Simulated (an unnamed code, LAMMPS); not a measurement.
# Glassy 69SiO2-19Al2O3-6SrO-6Li2O (mol %) (106 atoms): a short ab initio trajectory, part 3 of 3

Aim: follow glassy 69SiO2-19Al2O3-6SrO-6Li2O (mol %) (106 atoms) for a short time with forces from DFT, then look at structure and electrons in the last frame.

unnamed code; Kohn-Sham DFT, PBE, PAW (set soft_2), plane waves.

The cell: 22 Si, 12 Al, 2 Sr, 4 Li and 66 O. The quench rate of 50 K/ps is orders of magnitude faster than experiment. The network of bonds at the start is that of the classical potential that made the cell. The Brillouin zone is sampled at Γ only, in a cell whose shortest periodic width is 12 Å.

So far, density (g/cm³): step 4 (local order late in the run) 2.31.

**5. Single point at the last frame**

The last frame is solved again with fuller output, to read the electronic structure of a thermally displaced geometry.

Input file input.yaml:

```yaml
crystal:
  lattice:
    - [11.6585, 0.0, 0.0]
    - [0.0, 11.6585, 0.0]
    - [0.0, 0.0, 11.6585]
  atoms:
    - { symbol: Si, position: [0.76156, 0.5325, 0.48831] }
    - { symbol: Si, position: [0.04543, 0.54303, 0.67335] }
    - { symbol: Si, position: [0.15344, 0.52545, 0.98312] }
    - { symbol: Si, position: [0.77765, 0.76303, 0.92195] }
    - { symbol: Si, position: [0.52897, 0.10339, 0.77674] }
    - { symbol: Si, position: [0.36929, 0.74337, 0.62106] }
    - { symbol: Si, position: [0.88373, 0.45283, 0.2514] }
    - { symbol: Si, position: [0.04374, 0.28167, 0.00925] }
    - { symbol: Si, position: [0.78965, 0.80343, 0.48629] }
    - { symbol: Si, position: [0.91146, 0.77055, 0.70178] }
    - { symbol: Si, position: [0.4906, 0.347, 0.68569] }
    - { symbol: Si, position: [0.13108, 0.3983, 0.34789] }
    - { symbol: Si, position: [0.53265, 0.85669, 0.47017] }
    - { symbol: Si, position: [0.29357, 0.52469, 0.738] }
    - { symbol: Si, position: [0.00109, 0.32525, 0.55237] }
    - { symbol: Si, position: [0.49893, 0.23315, 0.22754] }
    - { symbol: Si, position: [0.34869, 0.90808, 0.82168] }
    - { symbol: Si, position: [0.80179, 0.18396, 0.43993] }
    - { symbol: Si, position: [0.74416, 0.40937, 0.7438] }
    - { symbol: Si, position: [0.40238, 0.78342, 0.25789] }
    - { symbol: Si, position: [0.58609, 0.35245, 0.44012] }
    - { symbol: Si, position: [0.01152, 0.85064, 0.31541] }
    - { symbol: Al, position: [0.27585, 0.34345, 0.12817] }
    - { symbol: Al, position: [0.85842, 0.03227, 0.93511] }
    - { symbol: Al, position: [0.07982, 0.93103, 0.87021] }
    - { symbol: Al, position: [0.53195, 0.81715, 0.01324] }
    - { symbol: Al, position: [0.9725, 0.67881, 0.10189] }
    - { symbol: Al, position: [0.92177, 0.21679, 0.7632] }
    - { symbol: Al, position: [0.77464, 0.01998, 0.66348] }
    - { symbol: Al, position: [0.36236, 0.01819, 0.3596] }
    - { symbol: Al, position: [0.91379, 0.5277, 0.91228] }
    - { symbol: Al, position: [0.2023, 0.67745, 0.39657] }
    - { symbol: Al, position: [0.82937, 0.2122, 0.16299] }
    - { symbol: Al, position: [0.62242, 0.08937, 0.04134] }
    - { symbol: Sr, position: [0.29683, 0.22896, 0.54204] }
    - { symbol: Sr, position: [0.1798, 0.04721, 0.09736] }
    - { symbol: Li, position: [0.33178, 0.60751, 0.13195] }
    - { symbol: Li, position: [0.80553, 0.98837, 0.33142] }
    - { symbol: Li, position: [0.15986, 0.92679, 0.45338] }
    - { symbol: Li, position: [0.07769, 0.1208, 0.42878] }
    - { symbol: O, position: [0.80773, 0.72256, 0.77933] }
    - { symbol: O, position: [0.63873, 0.48627, 0.43541] }
    - { symbol: O, position: [0.98294, 0.26278, 0.89043] }
    - { symbol: O, position: [0.09084, 0.77172, 0.39285] }
    - { symbol: O, position: [0.232, 0.0654, 0.45536] }
    - { symbol: O, position: [0.98465, 0.67929, 0.6225] }
    - { symbol: O, position: [0.80748, 0.8912, 0.94176] }
    - { symbol: O, position: [0.22183, 0.95675, 0.89274] }
    - { symbol: O, position: [0.32801, 0.9051, 0.27257] }
    - { symbol: O, position: [0.11419, 0.30472, 0.45996] }
    - { symbol: O, position: [0.79191, 0.46421, 0.86043] }
    - { symbol: O, position: [0.40875, 0.02521, 0.77793] }
    - { symbol: O, position: [0.97777, 0.45386, 0.59197] }
    - { symbol: O, position: [0.6718, 0.86928, 0.47513] }
    - { symbol: O, position: [0.17095, 0.52948, 0.39178] }
    - { symbol: O, position: [0.40959, 0.27474, 0.1232] }
    - { symbol: O, position: [0.84192, 0.5007, 0.38851] }
    - { symbol: O, position: [0.31196, 0.67609, 0.28348] }
    - { symbol: O, position: [0.17723, 0.26187, 0.03529] }
    - { symbol: O, position: [0.63151, 0.03872, 0.70091] }
    - { symbol: O, position: [0.75482, 0.67416, 0.5143] }
    - { symbol: O, position: [0.91932, 0.55952, 0.17276] }
    - { symbol: O, position: [0.56432, 0.13445, 0.90695] }
    - { symbol: O, position: [0.3702, 0.41344, 0.70606] }
    - { symbol: O, position: [0.01414, 0.8442, 0.77248] }
    - { symbol: O, position: [0.82187, 0.14772, 0.30566] }
    - { symbol: O, position: [0.2832, 0.72572, 0.51613] }
    - { symbol: O, position: [0.86564, 0.07661, 0.78773] }
    - { symbol: O, position: [0.5181, 0.7772, 0.34739] }
    - { symbol: O, position: [0.03396, 0.98961, 0.34188] }
    - { symbol: O, position: [0.4872, 0.35491, 0.54066] }
    - { symbol: O, position: [0.87258, 0.67579, 0.98803] }
    - { symbol: O, position: [0.64972, 0.72727, 0.96012] }
    - { symbol: O, position: [0.41341, 0.1412, 0.29053] }
    - { symbol: O, position: [0.46596, 0.97313, 0.47014] }
    - { symbol: O, position: [0.68082, 0.24774, 0.45309] }
    - { symbol: O, position: [0.29993, 0.83681, 0.7133] }
    - { symbol: O, position: [0.18522, 0.52125, 0.63631] }
    [... 22 atom lines left out ...]
    - { symbol: O, position: [0.59778, 0.40671, 0.75275] }
    - { symbol: O, position: [0.99846, 0.80085, 0.19247] }
    - { symbol: O, position: [0.09737, 0.64526, 0.02842] }
    - { symbol: O, position: [0.84417, 0.86226, 0.61365] }
    - { symbol: O, position: [0.00489, 0.99878, 0.98068] }
    - { symbol: O, position: [0.01688, 0.54977, 0.80178] }
kpoints:
  mp_grid: { grid: [1, 1, 1] }
hamiltonian:
  xc: pbe
scf:
  occupations: { method: fixed }
output:
  forces: true
  stress: true
  populations: intrinsic
  dos:
    method: { smearing: { sigma: 0.1 } }
    de: 0.1
    projected: { site_lists: { Al: [Al], Li: [Li], O: [O], Si: [Si], Sr: [Sr] } }
  eigenvalues: true
  write_density: true
  write_potential: true
  volumetric_format: npy
  elf: true
```

Command:

```console
dft run input.yaml --threads 4 --pin off --max-ram 8192MiB --backend cpu --events-out ev --progress --plain --runs-dir out
```

Numbers of over 12 decimals in the logs are rounded to 6 here.

What it wrote:

```text
[...]
Crystal: 106 atoms, lattice volume = 1584.631 Å³
Basis set: ecut = 420 eV, 31103 PW (Γ), exchange–correlation on 160×160×160 points (8 copies of the dense FFT grid, shifted against one another)
Bands: 382, of which v1, the nominal top of the filled ones, is band 276 counted from 1 (275 counted from 0)
Symmetry: 1 space group operations
[...]
k-points: 1
[...]
SCF iter   1: F=—  HF=-65913.940632 eV  |F-HF|=—  |Δ(HF+E_count)|=         —  Δρ=2.28e-3  dr2=1.48e-1  ethr=1.77e-3  ⟨swp⟩=5.0  Hψ=1502  notcnv=0  defer=102
[...]
SCF iter  10: F=-65913.925610 eV  HF=-65913.925610 eV  |F-HF|=4.15e-8  |Δ(HF+E_count)|=   6.02e-8  Δρ=1.66e-6  dr2=4.14e-8  ethr=1.81e-11  ⟨swp⟩=26.0  Hψ=3956  notcnv=0
SCF 1 converged in 10 iterations: F = -65913.925610 eV  dr2 = 4.14e-8
[...]
WARN: The input density's exchange-correlation potential varies sharply where the density is thin. Do not read a vacuum level from v_tot or v_xc, or from such a field of the output density. On a cell that repeats whose density bears no net charge and no dipole along the vacuum's axis use v_es (v_loc + v_h of the components); [...]
SCF converged after 10 iterations
Free energy (F): -65913.925610 eV
[...]
Internal energy: -65913.925610 eV  (E = F + TS)
E sigma→0 (E₀):  -65913.925610 eV
Fermi energy:    2.738290 eV
[...]
--- Forces (eV/Å), atoms counted from 1 ---
  atom   1  Si    -2.65453596     1.23417848     3.13780783
  atom   2  Si     0.90657990     3.06950972    -3.95483696
  atom   3  Si     0.56140017    -1.50161473     0.06408996
  atom   4  Si    -1.42450725    -2.34707586    -1.38071762
  atom   5  Si     0.39429000    -2.16052193     0.87709786
  atom   6  Si    -1.46149411     1.09483815     0.28184974
  atom   7  Si     0.95333090     0.33019527     2.18932264
  atom   8  Si    -0.81695181     1.26645500     1.16315222
  atom   9  Si     0.51018084    -0.69771350     0.28220933
  atom  10  Si     2.56913912    -0.21794945     0.48305240
  atom  11  Si     1.77989757     3.82117928    -1.01679801
  atom  12  Si     0.83230937     2.15389371     1.14602869
  atom  13  Si     0.54878305    -2.07341348    -1.75779667
  atom  14  Si    -2.42621211    -0.40397224    -1.45598893
[...]
atom 105  O      0.50725338     0.33922114    -0.96576718
  atom 106  O     -1.19815167    -0.10179181     2.96892485
  max |Σ_I F_I| component: 2.99e-6 eV/Å
--- Stress (GPa, compression-positive) ---
       -1.616481       0.392163       1.466706
        0.392168      -0.342768      -1.803458
        1.466700      -1.803456      -2.279564
  P = ⅓ Tr σ = -1.4129 GPa (-14.129 kbar)
--- Band table (eV) ---
[...]
--- intrinsic populations: 106 sites ---
  site symbol       q [e]
     0     Si      2.2584
     1     Si      2.2835
     2     Si      2.3056
[...]
105      O      6.9134
  spilling = -0.000000 (of n_electrons = 552.000000)
```

Run time: 12 s. Hardware: 4 threads of Intel Xeon 6975P-C (Granite Rapids), shared host; peak memory 2.1 GiB; 45 s of CPU time.

The program notes that the exchange-correlation potential is rough where the density is thin.

Read from the output:

```
free energy                                      : -65913.9256 eV
free energy per atom                             : -621.8295 eV/atom
SCF cycles                                       : 10
pressure                                         : -1.413 GPa
r.m.s. force component                           : 1.171 eV/Å
longest force                                    : 5.088 eV/Å
Fermi energy                                     : 2.738 eV
gap (highest filled to lowest empty level) : 2.878 eV
```

Length of the force by element:

```csv
element,coordination,atoms,mean length of the force (eV/Å),spread,least,most
Al,all,12,1.87,1.04,0.286,3.55
Li,all,4,0.493,0.213,0.229,0.718
O,all,66,1.57,0.756,0.272,4.09
Si,all,22,2.64,1.07,0.644,5.09
Sr,all,2,0.423,0.0689,0.354,0.491
```

Intrinsic-atomic-orbital charges by element:

| element | coordination | atoms | mean charge (e) | spread | least | most |
| --- | --- | --- | --- | --- | --- | --- |
| Al | all | 12 | 1.34 | 0.0531 | 1.18 | 1.40 |
| Li | all | 4 | 0.838 | 0.0224 | 0.801 | 0.856 |
| O | all | 66 | -0.921 | 0.0695 | -1.34 | -0.819 |
| Si | all | 22 | 1.71 | 0.034 | 1.61 | 1.76 |
| Sr | all | 2 | 1.87 | 0.0027 | 1.87 | 1.87 |

Density of states as counts of states in windows of 1 eV (from the Fermi level), total and the larger projections:

```
from (eV)  to (eV)  total   O p  Si p
      -14      -11    0.0   0.0   0.0
      -11      -10    2.0   1.3   0.1
      -10       -9    9.8   6.5   0.5
       -9       -8   13.1   9.1   0.8
       -8       -7   19.6  14.2   1.8
       -7       -6   34.9  26.5   4.4
       -6       -5   38.4  30.2   4.3
       -5       -4   51.0  42.4   3.7
       -4       -3   62.9  56.1   2.2
       -3       -2   81.2  75.6   1.7
       -2       -1   64.8  61.6   0.9
       -1        0   17.1  16.3   0.1
        0        1    1.1   1.0   0.0
        1        2    0.0   0.0   0.0
        2        3    1.9   0.1   0.0
        3        4    0.6   0.1   0.0
        4        5   11.1   1.3   0.7
```

With fixed occupations the program's Fermi level is the highest filled level; weight inside the gap is the broadening of levels at its edges.

Between -26 and -14 eV lie 144 more states.

The levels nearest the highest filled one (over half full), pooled over k-points and spins:

```csv
level less the highest filled one (eV),occupation
-0.728,2
-0.64,2
-0.576,2
-0.427,2
-0.130,2
0,2
2.88,0
4.05,0
4.20,0
4.39,0
4.59,0
4.86,0
```

ELF in the ac plane at fractional y = 0.227, with atoms of Si and Al and Sr and O within 0.2 Å of it. It is the smooth field of the valence electrons, not physical close to the nuclei.

Ten even steps from '0' (0.00) to '9' (0.85), each cell a mean:
```
642368886200000002332100122000245
985213443100000135775300000003789
986200010000000024665310000014898
985200000000000001232100000002799
421000000000024442100000133310135
322110000000258998510001467750001
998752000000379768840001689982027
879973000000169889840001588862169
879961025764115777410000134420158
887510179999610111000000000000025
332100289438930000001454200124432
112442169769930010016899732478885
215885127998500000048988962599997
115875100221000000038988961378996
003431000000010011114787532223442
000000011001332112200121135641000
000002453101454323310000146763100
000014664101345311233210134552000
431001332000123122688751011110134
984000000014567623999983100002789
895113321147999833799972000006996
884158874127999721378740122115986
963589997103688510022200245312578
322699998300232100000000244200123
```
Columns run along a (11.7 Å), rows up along c (11.7 Å). Atoms in or near the plane, at fractional coordinates: Si at (0.50, 0.23), Al at (0.92, 0.76), Al at (0.83, 0.16), Sr at (0.30, 0.54), O at (0.48, 0.71), O at (0.98, 0.12), O at (0.03, 0.66).

Valence density in the ac plane at fractional y = 0.227, with atoms of Si and Al and Sr and O within 0.2 Å of it. It is the smooth field of the valence electrons, not physical close to the nuclei.

Values in e/Å³, 13 rows by 16 columns, each cell a mean:
```
0.7 0.2 0.3 0.2 0.0 0.0 0.0 0.0 0.1 0.1 0.0 0.0 0.0 0.0 0.1 0.8
1.5 0.1 0.0 0.0 0.0 0.0 0.0 0.0 0.1 0.1 0.0 0.0 0.0 0.0 0.3 2.3
0.2 0.0 0.0 0.0 0.0 0.0 0.1 0.3 0.3 0.1 0.0 0.0 0.1 0.2 0.1 0.3
1.3 0.5 0.0 0.0 0.0 0.0 0.3 3.9 2.7 0.2 0.0 0.1 0.5 0.7 0.2 0.4
4.3 1.5 0.1 0.1 0.3 0.3 0.2 1.2 0.9 0.1 0.0 0.0 0.2 0.2 0.1 0.7
0.5 0.2 0.1 0.6 2.1 1.9 0.3 0.1 0.0 0.0 0.1 0.1 0.1 0.1 0.2 0.3
0.2 0.3 0.2 0.4 1.7 1.4 0.2 0.0 0.0 0.2 1.8 2.1 0.4 0.6 2.0 0.8
0.1 0.2 0.2 0.1 0.1 0.1 0.0 0.0 0.1 0.2 1.8 2.1 0.4 0.5 1.0 0.4
0.0 0.0 0.0 0.1 0.0 0.1 0.2 0.2 0.2 0.1 0.1 0.1 0.2 0.4 0.1 0.0
0.0 0.0 0.0 0.1 0.1 0.1 0.3 0.3 0.2 0.3 0.1 0.1 0.2 0.3 0.1 0.0
0.7 0.1 0.0 0.1 0.1 0.2 0.7 0.5 0.5 1.9 1.2 0.1 0.1 0.1 0.3 1.2
2.7 0.3 0.5 0.5 0.1 0.3 1.5 0.7 0.2 0.7 0.5 0.1 0.1 0.1 0.6 4.3
0.6 0.4 2.1 1.9 0.2 0.1 0.1 0.1 0.0 0.0 0.0 0.0 0.1 0.1 0.1 0.5
```
Columns run along a (11.7 Å), rows up along c (11.7 Å). Atoms in or near the plane, at fractional coordinates: Si at (0.50, 0.23), Al at (0.92, 0.76), Al at (0.83, 0.16), Sr at (0.30, 0.54), O at (0.48, 0.71), O at (0.98, 0.12), O at (0.03, 0.66).

Mean intrinsic-atomic-orbital charges: Al +1.34, Li +0.84, O -0.92, Si +1.71, Sr +1.87 e.

A closer look about Si2, which bears the longest force: 10 atoms, nearest first, numbered in the order of the input, with positions taken from that point.

| atom | x | y | z | distance (Å) | bonds | intrinsic-atomic-orbital charge (e) | Fx | Fy | Fz (eV/Å) |
| --- | --- | --- | --- | --- | --- | --- | --- | --- | --- |
| Si2 | 0.00 | 0.00 | 0.00 | 0.00 | 4 | 1.72 | 0.91 | 3.07 | -3.95 |
| O106 | -0.33 | 0.08 | 1.50 | 1.54 | 2 | -0.91 | -1.20 | -0.10 | 2.97 |
| O53 | -0.79 | -1.04 | -0.95 | 1.61 | 2 | -0.85 | 0.16 | 0.05 | -0.21 |
| O78 | 1.63 | -0.25 | -0.43 | 1.70 | 2 | -0.86 | -0.90 | 0.23 | 2.41 |
| O46 | -0.71 | 1.59 | -0.59 | 1.84 | 2 | -0.86 | 0.49 | -1.66 | 0.92 |
| Si15 | -0.52 | -2.54 | -1.41 | 2.95 | 4 | 1.70 | 1.25 | -1.29 | -1.12 |
| Si14 | 2.89 | -0.21 | 0.75 | 3.00 | 4 | 1.76 | -2.43 | -0.40 | -1.46 |
| Si10 | -1.56 | 2.65 | 0.33 | 3.10 | 4 | 1.70 | 2.57 | -0.22 | 0.48 |
| O85 | 2.16 | -0.29 | 2.20 | 3.10 | 2 | -0.86 | 0.04 | 0.56 | 0.44 |
| Al31 | -1.53 | -0.18 | 2.79 | 3.19 | 4 | 1.40 | 0.17 | 0.21 | -0.09 |

The column of bonds counts only the pairs O-Si within 2.16 Å, O-Al within 2.43 Å, O-Li within 2.43 Å, O-Sr within 3.05 Å; other neighbours, such as metal atoms beside each other in a compound, aren't counted, and periodic images can show an atom twice.

**6. Results**

```
mean temperature, second half                                : 590.8 K
temperature swing, second half                               : 35.43 K
slope of the conserved energy against time, by least squares : -0.1209 meV/atom/ps
free energy per atom                                         : -621.8295 eV/atom
pressure                                                     : -1.413 GPa
r.m.s. force component                                       : 1.171 eV/Å
gap (highest filled to lowest empty level)             : 2.878 eV
wall time of the 2 DFT runs                                  : 11 min
```

Over the second half of 170 fs the temperature averages 591 K with swings of 35 K r.m.s. The conserved energy stays within 0.10 meV/atom, peak to peak. The run spans 0.17 ps, too short for its means to be equilibrium values. 89 % of the oxygens bridge two formers (Si and Al) and 3 % are non-bridging; 8 % join three. Between filled and empty levels lie 2.88 eV (at Γ alone); a semilocal functional tends to put such gaps too low. In a disordered cell it changes from sample to sample, and tail or defect levels can set it.

What to keep in mind: The pressure of a single frame lacks the kinetic term, about 0.55 GPa here.

[Logs are printed without paths, hosts, clocks, repeated set-up lines and the standing remarks that a program may print on its own settings, such as how far it seeks lower states.]

[Hosts, paths, dates, database ids (printed as entryN), source tags and the programs' standing remarks are cut or masked in the printed files.]
